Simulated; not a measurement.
# Gaps and forces of glassy CaAl2Si6O16 (175 atoms) up the ladder of functionals, part 3 of 3

What does exact exchange change in glassy CaAl2Si6O16 (175 atoms)?

Kohn-Sham DFT, PBE, PAW (set soft_2), plane waves.

The cell: 14 Al, 7 Ca, 112 O and 42 Si. The quench rate of 20 K/ps is orders of magnitude faster than experiment. The network of bonds at the start is that of the classical potential that made the cell. Sampling is at Γ alone, for a cell whose shortest periodic width is 13 Å.

So far. Step 8 (Functional B3LYP): Forces differ from the reference by 154 meV/Å r.m.s., 12 % of their size; the pressure by -3.1 GPa and the gap by +1.9 eV. It took 2.2 min and 17 cycles; the reference's time can't be set against it, since the two runs asked for unlike analyses. Step 9 (A repeat): Forces differ from the reference by 0 meV/Å r.m.s., 0 % of their size.

## Step 10: All settings compared

Each row is set against the plane-wave reference (Kohn-Sham DFT, PBE, PAW (set soft_2), plane waves; r.m.s. force component 1.30 eV/Å). Energies are set beside the reference only for runs with its functional, potentials and electron count. Times are for 1 × NVIDIA H100 80GB HBM3 with 6 threads of AMD EPYC 7R13 (Zen 3), shared host. The reference's time includes grids, which some other runs skip.

```
                       run  Δ force, r.m.s. (meV/Å)  share of r.m.s. force (%)  Δ energy (meV/atom)  Δ pressure (GPa)  Δ gap (eV)  cycles     time  host memory (GiB)  planned on the GPU (GiB)
                 reference                        -                          -                    -                 -           -       9      6 s                1.4                       6.4
          functional HSE06                      161                       12.4                    -             -4.76        1.62      16    2 min                8.5                       8.2
functional r2SCAN (500 eV)                      127                       9.78                    -             -4.76       0.528      10    6.2 s                1.7                       7.7
            functional LDA                      150                       11.5                    -             -7.26      -0.167      10    4.2 s                1.4                       6.5
           functional PBE0                      164                       12.6                    -             -4.87        2.39      18  2.2 min                8.5                       8.2
         functional PBEsol                     48.7                       3.74                    -             -2.92     -0.0524      10    4.6 s                1.4                       6.4
          functional B3LYP                      154                       11.8                    -             -3.10        1.92      17  2.2 min                8.4                       8.2
   repeat of the reference                        0                          0                    0                 0           0       9      4 s                1.4                       6.4
```

## Step 11: The reference in detail

With the settings judged, the reference run is read for its physics.

Neighbours are counted within 2.12 Å (O-Si), 2.19 Å (O-Al), 3.18 Å (O-Ca).

Length of the force by element and coordination:

```
element  coordination  atoms  mean length of the force (eV/Å)  spread  least  most
     Al           all     14                             1.92   0.530  0.942  2.96
     Ca           all      7                             1.11   0.316  0.459  1.46
     Ca             5      2                             1.18   0.178   1.01  1.36
     Ca             6      3                            0.920   0.359  0.459  1.33
     Ca             7      2                             1.32   0.139   1.18  1.46
      O           all    112                             1.79   0.986  0.298  5.45
      O             2     70                             1.58   0.758  0.298  3.53
      O             3     42                             2.13    1.20  0.463  5.45
     Si           all     42                             2.66    1.20  0.460  6.09
```

Löwdin charges by element and coordination (they lack the spilled electrons, 0.069 e an atom on average):

```
element  coordination  atoms  mean charge (e)  spread   least    most
     Al           all     14             1.36  0.0331    1.27    1.42
     Ca           all      7             1.80  0.0134    1.79    1.82
     Ca             5      2             1.80  0.0179    1.79    1.82
     Ca             6      3             1.80  0.0074    1.79    1.81
     Ca             7      2             1.82  0.0042    1.81    1.82
      O           all    112           -0.835  0.0595   -1.04  -0.738
      O             2     70           -0.815  0.0447  -0.992  -0.753
      O             3     42           -0.869  0.0658   -1.04  -0.738
     Si           all     42             1.76  0.0352    1.69    1.83
```

States in the cell by windows of 1 eV, zero at the Fermi level; the larger projections on atomic orbitals stand beside the total:

```
from (eV)  to (eV)  total    O p  Si p
      -18      -17    6.8    0.1   0.7
      -17      -13    0.0    0.0   0.0
      -13      -12    6.1    4.1   0.3
      -12      -11   18.6   12.6   1.0
      -11      -10   28.2   19.8   2.3
      -10       -9   35.9   26.6   4.7
       -9       -8   52.3   40.2   7.8
       -8       -7   61.3   48.7   6.8
       -7       -6   83.0   70.1   5.6
       -6       -5  103.4   92.5   4.3
       -5       -4  122.9  114.3   3.2
       -4       -3  108.1  102.9   1.6
       -3       -2   41.9   40.1   0.5
       -2       -1   10.2    9.7   0.2
       -1        1    0.0    0.0   0.0
        1        2    2.0    0.1   0.1
        2        3   15.9    0.9   2.0
        3        4   45.3    2.3   4.3
        4        5   50.9    3.3   7.7
```

The curve was stored every 0.100 eV, coarse against its broadening of 0.08 eV, so these counts are rough.

Between -26 and -18 eV lie 259 more states.

The levels nearest the highest filled one (over half full), pooled over k-points and spins:

```
level less the highest filled one (eV)  occupation
                                -0.489           2
                                -0.347           2
                                -0.291           2
                                -0.218           2
                                -0.107           2
                                     0           2
                                  3.20           0
                                  3.95           0
                                  4.08           0
                                  4.16           0
                                  4.24           0
                                  4.32           0
```

Valence density in the bc plane at fractional x = 0.132, with atoms of Al and Ca and O and Si within 0.2 Å of it. It is the smooth field of the valence electrons, not physical close to the nuclei.

Ten steps, logarithmic in the rise over the least value, from '0' (0.0 e/Å³) to '9' (5.9 e/Å³), each cell a mean:
```
1000000012333235787532222210001356642
1000011111122235899742111000001468863
1001123221000123677531110000001356642
2222233321000001222111111000001123332
6542112221000000000000111000011112345
9964223432111111000000011111122212368
9863246776432332100000134542111111258
5432247997532343210001368874200000124
5542135676422332100002468974200000013
9985112233345532000012356642100000147
9985210012468763100013444321000000148
7753222112478863100125676421000122235
2223443211246643110135776421001356542
1123554321223334432124554211112478752
1123333333333357875311221234543466642
1233322234443357986310001246764333321
4677532223332235665322111235554333322
4798642111111123433455542112223343222
3577543321000123322578874210112222111
3443345542111345433467764211223211112
5543345432112455432233432123567532234
7653333221112344321001111124689753346
6532111111222222211001222223577643345
2210000012333212343211233211223333332
```
Columns run along b (13.2 Å), rows up along c (13.2 Å). Atoms in or near the plane, at fractional coordinates: Al at (0.13, 0.79), Ca at (0.02, 0.57), O at (0.47, 0.93), O at (0.01, 0.75), Si at (0.32, 0.65), Si at (0.10, 0.16), Si at (0.48, 0.23).

Electrostatic potential energy in the bc plane at fractional x = 0.132, with atoms of Al and Ca and O and Si within 0.2 Å of it. With pseudopotentials it is smooth inside the atoms' cores, unlike the true potential.

Ten even steps from '0' (-40 eV) to '9' (11 eV), each cell a mean:
```
9999999999986556545899999999999987799
9999999999998888201699999999999963389
9998889999999999756899999999999987789
9986566899999999999999999999999998889
7765775689999999999999999999999988887
0155665789999999999999999999999998872
1378777557766789999999999899999999984
8889996113300268999999973269999999998
6678998666100168999999861159999999987
0026899998633589999998644589999999862
0015899999963489999998522478999999861
4357999999952279999998645789999999986
8889999999997788999998447999999987898
9998777899998777899999889999999953589
9987555789998775348999999999998644689
9987555689999984027999999997675000379
9755777899999998556799999999885100479
9412799999999986200378899999998656789
9754679999999986000152269999999999999
8610037899999987533675478888999999999
8610027899999988888999998778866899999
4664578999998778899999998888621499997
7899999999976555799999999999965788888
9999999999975775789999999999999988899
```
Columns run along b (13.2 Å; values clipped at the 3rd and 97th percentile), rows up along c (13.2 Å). Atoms in or near the plane, at fractional coordinates: Al at (0.13, 0.79), Ca at (0.02, 0.57), O at (0.47, 0.93), O at (0.01, 0.75), Si at (0.32, 0.65), Si at (0.10, 0.16), Si at (0.48, 0.23).

Mean Löwdin charges: Al +1.36, Ca +1.80, O -0.84, Si +1.76 e (they miss 1.3 % of the electrons, so they add up to more than the cell's charge).

## Step 12: Structure statistics

These statistics describe the geometry on which the runs were made.

Density 2.61 g/cm³, 13.20 Å³ an atom.

g(r), total and by pair (bins of 0.2 Å):

```
r (Å)  total   O-O  O-Si  O-Al  O-Ca  Si-Si  Si-Al
 1.50   1.52  0.00  4.96  0.00  0.00   0.00   0.00
 1.70   3.16  0.00  7.57  8.08  0.00   0.00   0.00
 1.90   0.27  0.00  0.06  2.48  0.00   0.00   0.00
 2.10   0.00  0.00  0.00  0.00  0.00   0.00   0.00
 2.30   0.17  0.03  0.00  0.12  2.80   0.00   0.00
 2.50   1.09  2.31  0.00  0.00  2.68   0.00   0.00
 2.70   1.53  3.42  0.03  0.24  1.75   0.00   0.21
 2.90   0.75  1.38  0.07  0.14  0.28   0.85   1.46
 3.10   0.99  0.81  0.34  0.68  0.26   4.31   4.19
 3.30   0.77  0.64  0.55  0.96  0.22   1.38   1.61
 3.50   0.79  0.55  1.16  0.96  0.76   0.00   0.65
 3.70   0.93  0.62  1.56  1.03  0.51   0.15   0.35
 3.90   1.23  0.74  1.85  1.69  1.48   0.82   0.72
 4.10   1.26  0.83  1.90  1.66  0.98   0.87   1.21
 4.30   1.15  0.85  1.48  1.52  1.21   1.13   1.02
 4.50   0.90  0.86  0.75  1.17  1.56   1.08   0.62
 4.70   1.03  1.18  0.71  1.01  1.63   1.14   1.26
 4.90   1.04  1.38  0.64  0.69  1.27   1.13   1.10
 5.10   1.16  1.58  0.74  0.85  0.68   1.65   0.90
 5.30   1.08  1.33  0.88  0.90  0.88   0.93   1.39
 5.50   0.90  0.84  0.94  0.68  0.93   1.03   1.50
 5.70   0.91  0.86  0.97  0.95  0.61   0.97   1.01
 5.90   0.89  0.78  1.00  0.86  0.77   0.99   1.16
 6.10   0.93  0.84  1.11  0.87  0.91   0.59   0.92
 6.30   1.03  0.92  1.14  1.42  1.21   0.71   0.51
 6.50   0.96  0.85  1.11  1.09  0.81   0.94   0.89
```

Bonds by pair of elements; cutoffs follow the first minimum of g(r), held within bounds set by covalent radii, and pairs that aren't listed don't count as bonded:

```
pair A-B  cutoff (Å)  bonds  mean length (Å)  spread (Å)  shortest (Å)  B about A  A about B
    O-Si        2.12    168             1.62       0.053          1.51        1.5          4
    O-Al        2.19     56             1.77       0.087          1.62        0.5          4
    O-Ca        3.18     42             2.54       0.202          2.26      0.375          6
```

How many atoms have how many bonded neighbours:

```
element  mean   2   3   4  5  6  7
     Al     4   0   0  14  0  0  0
     Ca     6   0   0   0  2  3  2
      O  2.38  70  42   0  0  0  0
     Si     4   0   0  42  0  0  0
```

Oxygen atoms by the number of network formers (Si, P, Ge, B, Al, As, Ga) bound to them:

```
network formers bound to O  O atoms  per cent
                         0        0         0
                         1        7       6.2
                         2       98      87.5
                         3        7       6.2
```

Network units: each former by its oxygen neighbours and how many of them bridge to another former:

```
former  O neighbours  bridging O  atoms
    Si             4           3      7
    Si             4           4     35
    Al             4           4     14
```

Rings of the network by King's shortest-path rule, up to 12 atoms, one path for each pair of neighbours; H, halogens, alkali and alkaline-earth atoms are left out, and the last column divides by all other atoms, bonded or not:

```
ring size (atoms)  rings  per network atom
                4      1             0.006
                6      3             0.018
                8     16             0.095
               10     19             0.113
               12     36             0.214
```

First main peaks of g(r), for some of the pairs, lie near 2.6 Å (O-O), 1.6 Å (O-Si), 1.7 Å (O-Al), 2.4 Å (O-Ca), 3.1 Å (Si-Si) and 3.1 Å (Si-Al). By these cutoffs all Al atoms have 4, 43 % of Ca atoms have 6, 62 % of O atoms have 2 and all Si atoms have 4 bonded neighbours. 88 % of the oxygens bridge two formers (Si and Al) and 6 % are non-bridging; 6 % join three. The commonest Si unit has 4 oxygens, 4 of them shared with other formers (35 of 42 atoms). Rings of 12 atoms are the most common (48 % of those counted); sizes run from 4 to 12, where the search stops.

A closer look about Al6, picked at random: 12 atoms, nearest first, numbered in the order of the input, with positions taken from that point.

```
 atom      x      y      z  distance (Å)  bonds  Löwdin charge (e)     Fx     Fy  Fz (eV/Å)
  Al6   0.00   0.00   0.00          0.00      4               1.36  -1.14  -0.26      -0.39
  O76  -0.51  -0.86   1.35          1.68      2              -0.85   0.06  -1.20       0.73
  O40   1.64   0.45  -0.24          1.71      3              -0.83  -2.59  -0.78       1.36
  O98  -0.95   1.43  -0.01          1.72      3              -0.96   1.47   0.22      -1.02
  O46  -0.38  -0.89  -1.63          1.90      3              -0.88   0.62   0.04       0.95
  Al7   1.02  -1.89  -2.08          3.00      4               1.35   1.10   1.53       0.94
  O67   1.76  -2.49  -0.59          3.11      3              -0.84  -0.68   0.52      -1.71
Si152  -1.86  -1.28   2.16          3.13      4               1.77   0.60  -0.37      -2.99
Si136   2.97   0.92  -0.78          3.20      4               1.75   3.34   1.40      -2.98
 Ca21   0.35   2.93  -1.36          3.25      7               1.81  -0.34  -0.30       1.39
  Al1  -1.82  -0.84  -2.61          3.29      4               1.38  -0.55   1.39      -0.91
  Al8  -2.29   2.35   0.33          3.29      4               1.38  -0.60   1.14      -0.68
```

The column of bonds counts only the pairs O-Si within 2.12 Å, O-Al within 2.19 Å, O-Ca within 3.18 Å; other neighbours, such as metal atoms beside each other in a compound, aren't counted, and periodic images can show an atom twice.

## Step 13: What came out

```yaml
free_energy_per_atom: -632.5374 eV/atom
pressure: 5.842 GPa
r_m_s_force_component: 1.301 eV/Å
spacing_of_highest_filled_and_lowest_empty_level: 3.196 eV
wall_time_of_the_8_dft_runs: 6.7 min
```

What this shows: In order of size, the gap is 3.03 eV (LDA), 3.14 eV (PBEsol), 3.20 eV (PBE), 3.72 eV (r2SCAN), 4.82 eV (HSE06), 5.12 eV (B3LYP) and 5.58 eV (PBE0). Among the changes of functional, dispersion, potentials or spin set against this reference, functional PBE0 moves the forces most, by 164 meV/Å r.m.s. (13 %). The gap changes by +1.62 eV with HSE06.

Between filled and empty levels lie 3.20 eV (at Γ alone); a semilocal functional tends to put such gaps too low. In a disordered cell it changes from sample to sample, and tail or defect levels can set it. Counting bonds as in the table, all Al atoms have 4, 43 % of Ca atoms have 6, 62 % of O atoms have 2 and all Si atoms have 4 bonded neighbours. 88 % of the oxygens bridge two formers (Si and Al) and 6 % are non-bridging; 6 % join three.

Caveats: The force components of 1.3 eV/Å r.m.s. reflect the temperature of the frame as well as the gap between the generating potential and DFT. The pressure of 5.8 GPa is that of one thermal frame, in which the classical model's bond lengths enter as well as the volume, without the kinetic term.

Calculation beside experiment:

```
             quantity  measured  this cell  difference          method of the measurement
nearest Ca–O distance    2.32 Å     2.39 Å      +3.0 %  high-energy XRD, PDF Gaussian fit
 number of O about Ca       5.3          6     +13.2 %  high-energy XRD, PDF Gaussian fit
```

The cell differs from the measured distances by up to 3.0 % and neighbour counts by up to 13.2 %. Distances of this cell are positions of the first main peak of g(r), or bond means where the peak is narrow; means over all bonds within a cutoff lie farther out for broad shells. The network comes from the model that made the cell; DFT did not move the atoms, so distances and counts test that model. Our coordination numbers hang on a cutoff, and experiments count neighbours in their own ways.

[Logs are printed without paths, hosts, clocks, repeated set-up lines and the standing remarks that a program may print on its own settings, such as how far it seeks lower states.]

[Hosts, paths, dates, database ids (printed as entryN), source tags and the programs' standing remarks are cut or masked in the printed files.]
